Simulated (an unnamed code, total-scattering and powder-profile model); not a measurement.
## The PDF of MgMn₂Si₂

Space group P-3m1 (no. 164), a = 3.9132 Å, c = 6.1876 Å.

| site | atom | x | y | z |
| --- | --- | --- | --- | --- |
| 2d | Mn | 2/3 | 1/3 | 0.3562 |
| 2d | Si | 2/3 | 1/3 | 0.7371 |
| 1a | Mg | 0 | 0 | 0 |

A made-up structure: cell and coordinates come from a PBE relaxation of a made-up starting structure.

Simulated PDF in the usual small-box form: Gaussian pair peaks weighted by bi bj/⟨b⟩² (atomic numbers for X-rays), the baseline −4πρ₀r, resolution damping and a Fourier cut at Qmax. Settings: neutron weights, Uiso Mn 0.0122, Si 0.0147, Mg 0.0129 Å², Qmax 35 Å⁻¹, Qdamp 0.02 Å⁻¹, Qbroad 0.01 Å⁻¹, δ₂ 2.5 Å², r up to 10.0 Å.

Q: Where are the maxima of G(r), and which pairs make the first ones?

| maximum (Å) | G (Å⁻²) | heaviest pairs near it |
| --- | --- | --- |
| 2.80 | 42.5 | Si–Mg 2.784 Å, 3 per Si on average; Mn–Mn 2.876 Å, 3 per Mn on average |
| 3.91 | 52.3 | Si–Si 3.913 to 3.961 Å, 9 per Si on average; Mg–Mg 3.913 Å, 6 per Mg on average; Mn–Mn 3.913 Å, 6 per Mn on average |

Weights bi bj/⟨b⟩² an atom pair: Mn–Mn 9.01, Mn–Si -10.02, Mn–Mg -12.98, Si–Si 11.15, Si–Mg 14.44, Mg–Mg 18.71.

Pairs of Mn with the other elements have negative weight and lower G where they fall. Further pairs under 3.3 Å, not among the heaviest above: Mn–Si 2.332 Å, 3 per Mn; Mn–Si 2.357 Å, 1 per Mn; Mn–Mg 3.156 Å, 3 per Mn.

Maxima of clear prominence from the shortest distance on, r in Å (G in Å⁻²): 2.80 (42.5), 3.91 (52.3), 4.92 (14.0), 6.27 (18.2), 6.74 (36.6), 7.45 (43.9), 8.40 (-17.1), 9.23 (35.1).

r (Å), G (Å⁻²) and a bar:
```
     1.00      -0.77 ################
     1.20      -0.92 ################
     1.40      -1.07 ################
     1.60      -1.23 ################
     1.80      -1.38 ################
     2.00      -2.45 ###############
     2.20     -25.27 ########
     2.40     -40.64 ###
     2.60       9.53 ###################
     2.80      42.54 #############################
     3.00       0.46 ################
     3.20     -28.76 #######
     3.40      -7.08 ##############
     3.60       8.81 ###################
     3.80      40.48 #############################
     4.00      44.40 ##############################
     4.20       3.70 #################
     4.40     -34.14 #####
     4.60     -51.66 
     4.80       2.88 #################
     5.00      11.31 ####################
     5.20       2.42 #################
     5.40     -12.59 ############
     5.60     -13.34 ############
     5.80     -18.88 ##########
     6.00     -26.94 ########
     6.20      13.86 ####################
     6.40      11.00 ####################
     6.60      23.59 ########################
     6.80      33.73 ###########################
     7.00     -12.60 ############
     7.20     -16.56 ###########
     7.40      40.56 #############################
     7.60      27.10 #########################
     7.80       4.82 ##################
     8.00     -16.31 ###########
     8.20     -27.36 ########
     8.40     -17.08 ###########
     8.60     -22.39 #########
     8.80     -18.62 ##########
     9.00      -2.35 ###############
     9.20      33.80 ###########################
     9.40      14.47 #####################
     9.60      -1.79 ################
     9.80      16.32 #####################
    10.00      39.64 #############################
```

The run (unnamed code, cell relaxation, PBE, spin-polarised, MgMn2Si2, 5 atoms, k-mesh 8×8×4, cutoff 420 eV) took 23 s on 4 threads of Arm Neoverse V2, shared host.

[Logs are printed without paths, hosts, clocks, repeated set-up lines and the standing remarks that a program may print on its own settings, such as how far it seeks lower states.]

[A formula made up here can match a known compound.]
